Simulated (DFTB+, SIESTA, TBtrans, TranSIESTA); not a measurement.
# Green-function transport: butadienedithiolate between two C chains, part 5 of 6

A study of how the conductance of butadienedithiolate between two C chains changes with the level of theory. The current runs along the third cell vector; the first and last atoms are layers of the leads.

SIESTA 5.4.2, TranSIESTA 5.4.2, TBtrans 5.4.2, DFTB+ 25.1 with libNEGF and DFTB+ 25.1; PBE, numerical atomic orbitals (DZP), PseudoDojo norm-conserving files converted to PSML; other levels are named step by step (the session's first sound run).

So far, transmission at the Fermi level: step 4 (transmission at zero bias, case PBE, DZP) 0.341; step 6 (bias 0.5 V) 0.338; step 8 (bias 1 V) 0.330; step 11 (case basis SZ) 0.239. Also open channels of the lead: step 4 2.00; step 11 2.00.

## (12) The source contact, case DFTB, mio

This step: DFTB with the mio-1-1 Slater-Koster set, self-consistent charges, non-equilibrium Green functions with a Poisson solver (DFTB+ 25.1 with libNEGF).

Changed here: DFTB, mio. A cheaper Hamiltonian on the same geometry shows what the approximation costs. DFTB+ wants the junction with two more principal layers on either side as contacts, as in geo.gen. Each contact's Hamiltonian, charges and Fermi level come from a bulk run of its two layers; for a wire the k-points stand on the first axis by the program's rule. The drain runs alike.

dftb_in.hsd

```
Geometry = GenFormat {
  <<< "geo.gen"
}
Transport {
  Device {
    AtomRange = 1 26
    FirstLayerAtoms = 1 7 21
  }
  Contact {
    Id = "source"
    AtomRange = 27 38
  }
  Contact {
    Id = "drain"
    AtomRange = 39 50
  }
  Task = ContactHamiltonian {
    ContactId = "source"
  }
}
Hamiltonian = DFTB {
  SCC = Yes
  SccTolerance = 1e-05
  MaxSccIterations = 250
  Mixer = Broyden {
    MixingParameter = 0.05
  }
  SlaterKosterFiles = Type2FileNames {
    Prefix = "skf/"
    Separator = "-"
    Suffix = ".skf"
  }
  MaxAngularMomentum {
    C = "p"
    S = "d"
    H = "s"
  }
  TruncateSKRange = {
    SKMaxDistance [Angstrom] = 5.76
    HardCutoff = Yes
  }
  Filling = Fermi {
    Temperature [K] = 300
  }
  KPointsAndWeights = SupercellFolding {
    24 0 0
    0 1 0
    0 0 1
    0.5 0.0 0.0
  }
}
ParserOptions {
  ParserVersion = 14
}
```

geo.gen

```
50 C
  C S H
   1 1     5.367890     4.500000     0.640000
   2 1     5.367890     4.500000     1.920000
   3 1     5.367890     4.500000     3.200000
   4 1     5.367890     4.500000     4.480000
   5 1     5.367890     4.500000     5.760000
   6 1     5.367890     4.500000     7.040000
   7 1     5.367890     4.500000     8.320000
   8 1     5.367890     4.500000     9.600000
   9 2     4.181592     4.499996    10.886544
  10 1     4.214478     4.499996    12.615867
  11 3     6.316402     4.499999    12.811223
  12 3     3.250003     4.499993    13.115964
  13 1     5.354812     4.499998    13.320422
  14 1     5.380971     4.499998    14.768632
  15 3     7.485780     4.499994    14.973092
  16 3     4.419381     4.500001    15.277831
  17 1     6.521305     4.499996    15.473188
  18 2     6.554191     4.499996    17.202511
  19 1     5.367890     4.500000    18.489054
  20 1     5.367890     4.500000    19.769054
  21 1     5.367890     4.500000    21.049054
  22 1     5.367890     4.500000    22.329054
  23 1     5.367890     4.500000    23.609054
  24 1     5.367890     4.500000    24.889054
  25 1     5.367890     4.500000    26.169054
  26 1     5.367890     4.500000    27.449054
  27 1     5.367890     4.500000    -7.040000
  28 1     5.367890     4.500000    -5.760000
  29 1     5.367890     4.500000    -4.480000
  30 1     5.367890     4.500000    -3.200000
  31 1     5.367890     4.500000    -1.920000
  32 1     5.367890     4.500000    -0.640000
  33 1     5.367890     4.500000   -14.720000
  34 1     5.367890     4.500000   -13.440000
  35 1     5.367890     4.500000   -12.160000
  36 1     5.367890     4.500000   -10.880000
  37 1     5.367890     4.500000    -9.600000
  38 1     5.367890     4.500000    -8.320000
  39 1     5.367890     4.500000    28.729054
  40 1     5.367890     4.500000    30.009054
  41 1     5.367890     4.500000    31.289054
  42 1     5.367890     4.500000    32.569054
  43 1     5.367890     4.500000    33.849054
  44 1     5.367890     4.500000    35.129054
  45 1     5.367890     4.500000    36.409054
  46 1     5.367890     4.500000    37.689054
  47 1     5.367890     4.500000    38.969054
  48 1     5.367890     4.500000    40.249054
  49 1     5.367890     4.500000    41.529054
  50 1     5.367890     4.500000    42.809054
```

On the command line:

```sh
$ OMP_NUM_THREADS=1 dftb+ > mio11.source.out
```

Log:

```text
|  DFTB+ development version (commit: a23bfb2)
[...]
WARNING!
-> Artificially truncating the SK table, this is normally a bad idea!
[...]
WARNING!
-> Dipole printed for extended system : value printed is not well defined
[...]
Mode:                        Static calculation
Self consistent charges:     Yes
SCC-tolerance:                 0.100000E-04
Max. scc iterations:                    250
[...]
Electronic solver:           Relatively robust
Mixer:                       Broyden mixer
[...]
Included shells:             C:  s, p
                             S:  s, p, d
                             H:  s
[...]
***  Geometry step: 0
 iSCC Total electronic   Diff electronic      SCC error
[...]
1   -0.21738390E+02    0.00000000E+00    0.13322676E-13
Total Energy:                      -20.2736049057 H         -551.6729 eV
Extrapolated to 0K:                -20.2736692847 H         -551.6746 eV
Total Mermin free energy:          -20.2737336637 H         -551.6764 eV
[...]
shiftcont_source.bin written to file
```

This step gave:

| Property | Result |
| --- | --- |
| Fermi energy | -4.966 eV |

## (13) Transmission at zero bias, case DFTB, mio

Changed here: DFTB, mio. A cheaper Hamiltonian on the same geometry shows what the approximation costs. The hoppings are cut so that a layer touches its neighbours alone. The energy range is centred on the contact run's Fermi level.

dftb_in.hsd: that of step 12 with these lines changed.

```diff
@@ -11,2 +11,4 @@
     AtomRange = 27 38
+    Potential [eV] = 0
+    Temperature [K] = 300
   }
@@ -15,6 +17,6 @@
     AtomRange = 39 50
+    Potential [eV] = 0
+    Temperature [K] = 300
   }
-  Task = ContactHamiltonian {
-    ContactId = "source"
-  }
+  Task = UploadContacts {}
 }
@@ -44,7 +46,25 @@
   }
-  KPointsAndWeights = SupercellFolding {
-    24 0 0
-    0 1 0
-    0 0 1
-    0.5 0.0 0.0
+  Electrostatics = Poisson {
+    PoissonBox [Angstrom] = 18.24 14.00 28.09
+    MinimalGrid [Angstrom] = 0.5 0.5 0.5
+    PoissonAccuracy = 1e-6
+    SavePotential = Yes
+  }
+  Solver = GreensFunction {
+    Delta = 1e-05
+    ContourPoints = 20 20
+    LowestEnergy [eV] = -40.0
+    RealAxisStep [eV] = 0.02
+    EnclosedPoles = 3
+  }
+}
+Analysis {
+  TunnelingAndDos {
+    EnergyRange [eV] = -6.9659 -2.9659
+    EnergyStep [eV] = 0.025
+    Delta = 1e-05
+    Region {
+      Atoms = 7:20
+      Label = "channel"
+    }
   }
```

geo.gen is that of step 12.

On the command line:

```sh
$ OMP_NUM_THREADS=1 dftb+ > mio11.v0.out
```

Log:

```text
|  DFTB+ development version (commit: a23bfb2)
[...]
WARNING!
-> Missing Fermi level - required to be set in solver block or read from a contact shift file
[...]
WARNING!
-> Missing Fermi level - required to be set in solver block or read from a contact shift file
[...]
WARNING!
-> Artificially truncating the SK table, this is normally a bad idea!
[...]
(negf_init) CONTACT INFO #1 "source"
[...]
Potential (with built-in):          0.0000000000 H            0.0000 eV
[...]
iSCC Total electronic   Diff electronic      SCC error
   12   -0.42366733E+02   -0.16509422E-03    0.43984153E-04
[...]
Number of cycles executed =  3/ 60
[...]
iSCC Total electronic   Diff electronic      SCC error
   13   -0.42366761E+02    0.87434094E-04    0.35030866E-04
[...]
Number of cycles executed =  3/ 60
[...]
iSCC Total electronic   Diff electronic      SCC error
[...]
14   -0.42366729E+02   -0.28076095E-04    0.79054371E-05
[...]
Total Energy:                      -40.1844177975 H        -1093.4736 eV
[...]
CALCULATION OF COHERENT TRANSMISSION: 161 points  parallelized on 1 processes
  contacts:   1  2 current:    0.00000E+00 A
```

One spin. Transmission against energy, zero at the Fermi level:

| energy (eV) | transmission |
| --- | --- |
| -2.000 | 1.02 |
| -1.900 | 1.02 |
| -1.800 | 1.02 |
| -1.700 | 1.01 |
| -1.600 | 1.01 |
| -1.500 | 1.01 |
| -1.400 | 1.01 |
| -1.300 | 1.01 |
| -1.200 | 0.997 |
| -1.100 | 0.970 |
| -1.000 | 0.922 |
| -0.900 | 0.855 |
| -0.800 | 0.772 |
| -0.700 | 0.683 |
| -0.600 | 0.595 |
| -0.500 | 0.516 |
| -0.400 | 0.448 |
| -0.300 | 0.391 |
| -0.200 | 0.345 |
| -0.100 | 0.308 |
| 0.000 | 0.279 |
| 0.100 | 0.256 |
| 0.200 | 0.240 |
| 0.300 | 0.228 |
| 0.400 | 0.220 |
| 0.500 | 0.216 |
| 0.600 | 0.216 |
| 0.700 | 0.220 |
| 0.800 | 0.228 |
| 0.900 | 0.241 |
| 1.000 | 0.260 |
| 1.100 | 0.287 |
| 1.200 | 0.323 |
| 1.300 | 0.373 |
| 1.400 | 0.440 |
| 1.500 | 0.529 |
| 1.600 | 0.645 |
| 1.700 | 0.783 |
| 1.800 | 0.917 |
| 1.900 | 0.996 |
| 1.925 | 1.000 |
| 2.000 | 0.970 |

The conductance is 0.279 G0, 18 % under that of the case PBE, DZP. The thermopower is positive, since T(E) falls through the Fermi level. By hand: Mott's formula S = −(π²k²T/3e) d ln T/dE has the factor 7.33 µV/K × eV at 300 K; T(−0.05 eV) = 0.2923 and T(+0.05 eV) = 0.2667 give a slope of -0.915 per eV and S ≈ 6.70 µV/K, against 6.74 from the full integral.

## (14) Transmission and current under bias, case DFTB, mio, bias 0.5 V

dftb_in.hsd: that of step 13 with these lines changed.

```diff
@@ -11,3 +11,3 @@
     AtomRange = 27 38
-    Potential [eV] = 0
+    Potential [eV] = -0.25
     Temperature [K] = 300
@@ -17,3 +17,3 @@
     AtomRange = 39 50
-    Potential [eV] = 0
+    Potential [eV] = 0.25
     Temperature [K] = 300
@@ -59,2 +59,3 @@
   }
+  ReadInitialCharges = Yes
 }
```

geo.gen is that of step 13.

On the command line:

```sh
$ OMP_NUM_THREADS=1 dftb+ > mio11.v0.5.out
```

Log:

```text
|  DFTB+ development version (commit: a23bfb2)
[...]
WARNING!
-> Missing Fermi level - required to be set in solver block or read from a contact shift file
[...]
WARNING!
-> Missing Fermi level - required to be set in solver block or read from a contact shift file
[...]
WARNING!
-> Artificially truncating the SK table, this is normally a bad idea!
[...]
(negf_init) CONTACT INFO #1 "source"
[...]
Potential (with built-in):         -0.0091873311 H           -0.2500 eV
[...]
iSCC Total electronic   Diff electronic      SCC error
   11   -0.42364784E+02   -0.28278889E-04    0.44156960E-04
[...]
Number of cycles executed =  3/ 60
[...]
iSCC Total electronic   Diff electronic      SCC error
   12   -0.42364778E+02    0.17216265E-04    0.26717882E-04
[...]
Number of cycles executed =  3/ 60
[...]
iSCC Total electronic   Diff electronic      SCC error
[...]
13   -0.42364787E+02    0.53097593E-05    0.98085398E-05
[...]
Total Energy:                      -40.1824753489 H        -1093.4208 eV
[...]
CALCULATION OF COHERENT TRANSMISSION: 161 points  parallelized on 1 processes
  contacts:   1  2 current:   -1.10033E-05 A
```

One spin; bias 0.5 V. Table of transmission by energy, zero at the mean Fermi level:

| energy (eV) | transmission |
| --- | --- |
| -2.000 | 1.02 |
| -1.800 | 1.01 |
| -1.600 | 0.999 |
| -1.400 | 0.999 |
| -1.200 | 0.986 |
| -1.000 | 0.914 |
| -0.800 | 0.765 |
| -0.600 | 0.591 |
| -0.400 | 0.444 |
| -0.200 | 0.341 |
| 0.000 | 0.276 |
| 0.200 | 0.238 |
| 0.400 | 0.219 |
| 0.600 | 0.216 |
| 0.800 | 0.230 |
| 1.000 | 0.263 |
| 1.200 | 0.328 |
| 1.400 | 0.448 |
| 1.600 | 0.657 |
| 1.800 | 0.927 |
| 1.925 | 1.000 |
| 2.000 | 0.963 |

The current is 11.0 μA for both spins, so I/V is 0.284 G0. In DFTB+ a contact's Potential is electrostatic, so its electron level is E_F less that, and the printed current has the other sign. By hand: Landauer's sum over the window from -0.25 to 0.25 eV: T at five even points is 0.363, 0.313, 0.276, 0.250, 0.232, Simpson's rule gives a mean of 0.283, and I ≈ 77.48 µS × 0.283 × 0.5 V = 11.0 μA, with sharp Fermi edges.

## (15) Transmission and current under bias, case DFTB, mio, bias 1 V

dftb_in.hsd: that of step 14 with these lines changed.

```diff
@@ -11,3 +11,3 @@
     AtomRange = 27 38
-    Potential [eV] = -0.25
+    Potential [eV] = -0.5
     Temperature [K] = 300
@@ -17,3 +17,3 @@
     AtomRange = 39 50
-    Potential [eV] = 0.25
+    Potential [eV] = 0.5
     Temperature [K] = 300
```

geo.gen is that of step 14.

On the command line:

```sh
$ OMP_NUM_THREADS=1 dftb+ > mio11.v1.out
```

Log:

```text
|  DFTB+ development version (commit: a23bfb2)
[...]
WARNING!
-> Missing Fermi level - required to be set in solver block or read from a contact shift file
[...]
WARNING!
-> Missing Fermi level - required to be set in solver block or read from a contact shift file
[...]
WARNING!
-> Artificially truncating the SK table, this is normally a bad idea!
[...]
(negf_init) CONTACT INFO #1 "source"
[...]
Potential (with built-in):         -0.0183746623 H           -0.5000 eV
[...]
iSCC Total electronic   Diff electronic      SCC error
   12   -0.42358596E+02    0.22856030E-04    0.47837391E-04
[...]
Number of cycles executed =  3/ 60
[...]
iSCC Total electronic   Diff electronic      SCC error
   13   -0.42358604E+02    0.96767238E-05    0.12477802E-04
[...]
Number of cycles executed =  3/ 60
[...]
iSCC Total electronic   Diff electronic      SCC error
[...]
14   -0.42358606E+02   -0.83811603E-05    0.37442750E-05
[...]
Total Energy:                      -40.1762950930 H        -1093.2526 eV
[...]
CALCULATION OF COHERENT TRANSMISSION: 161 points  parallelized on 1 processes
  contacts:   1  2 current:   -2.31866E-05 A
```

One spin; bias 1 V. Transmission against energy, zero at the mean Fermi level:

energy (eV), transmission and a bar from the least value:
```
   -2.000      1.000 ##############################
   -1.900      0.993 ##############################
   -1.800      0.983 #############################
   -1.700      0.975 #############################
   -1.600      0.970 #############################
   -1.500      0.969 #############################
   -1.400      0.969 #############################
   -1.300      0.967 #############################
   -1.200      0.957 ############################
   -1.100      0.932 ###########################
   -1.000      0.888 ##########################
   -0.900      0.825 #######################
   -0.800      0.746 ####################
   -0.700      0.661 #################
   -0.600      0.577 ##############
   -0.500      0.499 ###########
   -0.400      0.433 ########
   -0.300      0.377 ######
   -0.200      0.333 ####
   -0.100      0.297 ###
    0.000      0.270 ##
    0.100      0.249 #
    0.200      0.234 #
    0.300      0.223 
    0.400      0.217 
    0.500      0.216 
    0.600      0.217 
    0.700      0.224 
    0.800      0.234 #
    0.900      0.250 #
    1.000      0.272 ##
    1.100      0.303 ###
    1.200      0.344 #####
    1.300      0.399 #######
    1.400      0.473 ##########
    1.500      0.571 ##############
    1.600      0.694 ##################
    1.700      0.832 ########################
    1.800      0.952 ############################
    1.900      0.999 ##############################
    2.000      0.938 ############################
```

The current is 23.2 μA for both spins, so I/V is 0.299 G0.

## (16) Current against voltage, case DFTB, mio

Self-consistent under bias. The current through one cell, both spins by bias:

| bias (V) | current through one cell, both spins (μA) |
| --- | --- |
| 0.000 | 0 |
| 0.500 | 11.0 |
| 1.000 | 23.2 |

## (17) The junction as a periodic cell, case GFN1-xTB

This step: GFN1-xTB Hamiltonian of the periodic cell between leads' self-energies (DFTB+ 25.1).

Changed here: GFN1-xTB. A cheaper Hamiltonian on the same geometry shows what the approximation costs. The periodic cell gives self-consistent charges, from which the Hamiltonian is then written out; one principal layer of the lead was run in the same way.

dftb_in.hsd

```
Geometry = GenFormat {
  <<< "geo.gen"
}
Hamiltonian = xTB {
  Method = "GFN1-xTB"
  SccTolerance = 1e-06
  MaxSccIterations = 300
  Mixer = Broyden {
    MixingParameter = 0.1
  }
  Filling = Fermi {
    Temperature [K] = 300
  }
  KPointsAndWeights = SupercellFolding {
    1 0 0
    0 1 0
    0 0 2
    0.0 0.0 0.0
  }
}
Options {
  WriteChargesAsText = Yes
}
Analysis {
  MullikenAnalysis = Yes
  PrintForces = Yes
}
ParserOptions {
  ParserVersion = 14
}
```

geo.gen

```
26 S
  C S H
   1 1     5.367890     4.500000     0.640000
   2 1     5.367890     4.500000     1.920000
   3 1     5.367890     4.500000     3.200000
   4 1     5.367890     4.500000     4.480000
   5 1     5.367890     4.500000     5.760000
   6 1     5.367890     4.500000     7.040000
   7 1     5.367890     4.500000     8.320000
   8 1     5.367890     4.500000     9.600000
   9 2     4.181592     4.499996    10.886544
  10 1     4.214478     4.499996    12.615867
  11 3     6.316402     4.499999    12.811223
  12 3     3.250003     4.499993    13.115964
  13 1     5.354812     4.499998    13.320422
  14 1     5.380971     4.499998    14.768632
  15 3     7.485780     4.499994    14.973092
  16 3     4.419381     4.500001    15.277831
  17 1     6.521305     4.499996    15.473188
  18 2     6.554191     4.499996    17.202511
  19 1     5.367890     4.500000    18.489054
  20 1     5.367890     4.500000    19.769054
  21 1     5.367890     4.500000    21.049054
  22 1     5.367890     4.500000    22.329054
  23 1     5.367890     4.500000    23.609054
  24 1     5.367890     4.500000    24.889054
  25 1     5.367890     4.500000    26.169054
  26 1     5.367890     4.500000    27.449054
  0.0 0.0 0.0
  10.735780 0.000000 0.000000
  0.000000 9.000000 0.000000
  0.000000 0.000000 28.089054
```

On the command line:

```sh
$ OMP_NUM_THREADS=1 dftb+ > dftb.out
```

Log:

```text
|  DFTB+ development version (commit: a23bfb2)
[...]
WARNING!
-> Dipole printed for extended system : value printed is not well defined
[...]
Mode:                        Static calculation
Self consistent charges:     Yes
SCC-tolerance:                 0.100000E-05
Max. scc iterations:                    300
[...]
Electronic solver:           Relatively robust
Mixer:                       Broyden mixer
[...]
-> parametrization:          GFN1-xTB
-> repulsion:                Yes
-> dispersion:               Yes
-> halogen bonding:          Yes
-> electrostatics:           Yes
   -> isotropic:             Yes
   -> anisotropic:           No
   -> third-order:           Yes
[...]
Included shells:             C:  s, p
                             S:  s, p, d
                             H:  s, s2
[...]
***  Geometry step: 0
 iSCC Total electronic   Diff electronic      SCC error
    1   -0.52400977E+02    0.00000000E+00    0.10294778E+01
    2   -0.52412632E+02   -0.52400977E+02    0.92225231E+00
    3   -0.52377357E+02   -0.11654598E-01    0.34947187E+00
    4   -0.52408598E+02    0.35274228E-01    0.18306298E+00
    5   -0.52420104E+02   -0.31241148E-01    0.32323419E-01
    6   -0.52420324E+02   -0.11505541E-01    0.15156279E-01
    7   -0.52420426E+02   -0.21988689E-03    0.43588743E-02
    8   -0.52420430E+02   -0.10197072E-03    0.26464057E-02
    9   -0.52420430E+02   -0.36719853E-05    0.10808991E-02
   10   -0.52420430E+02   -0.44383138E-06    0.22254449E-03
   11   -0.52420430E+02   -0.20455438E-06    0.69762468E-04
   12   -0.52420430E+02   -0.73210565E-07    0.63674551E-04
   13   -0.52420430E+02    0.71949557E-10    0.71822761E-04
   14   -0.52420430E+02    0.75550588E-09    0.50574432E-04
   15   -0.52420430E+02   -0.10647199E-08    0.58322584E-05
   16   -0.52420430E+02   -0.93022834E-09    0.28985819E-05
   17   -0.52420430E+02   -0.50448534E-11    0.47693912E-05
   18   -0.52420430E+02    0.32670755E-10    0.25792634E-05
[...]
19   -0.52420430E+02   -0.58264504E-12    0.40590247E-07
Total Energy:                      -51.2293879087 H        -1394.0226 eV
Extrapolated to 0K:                -51.2293882302 H        -1394.0226 eV
Total Mermin free energy:          -51.2293885517 H        -1394.0226 eV
```

Numbers from this step:

```
Fermi energy : -9.798 eV
```

(Part 5 of 6 ends here.)

[Logs are printed without paths, hosts, clocks, repeated set-up lines and the standing remarks that a program may print on its own settings, such as how far it seeks lower states.]

[Hosts, paths, dates, database ids (printed as entryN), source tags and the programs' standing remarks are cut or masked in the printed files.]

[The hand estimate by Mott's formula is printed only where it lies within 25 % of the full integral.]
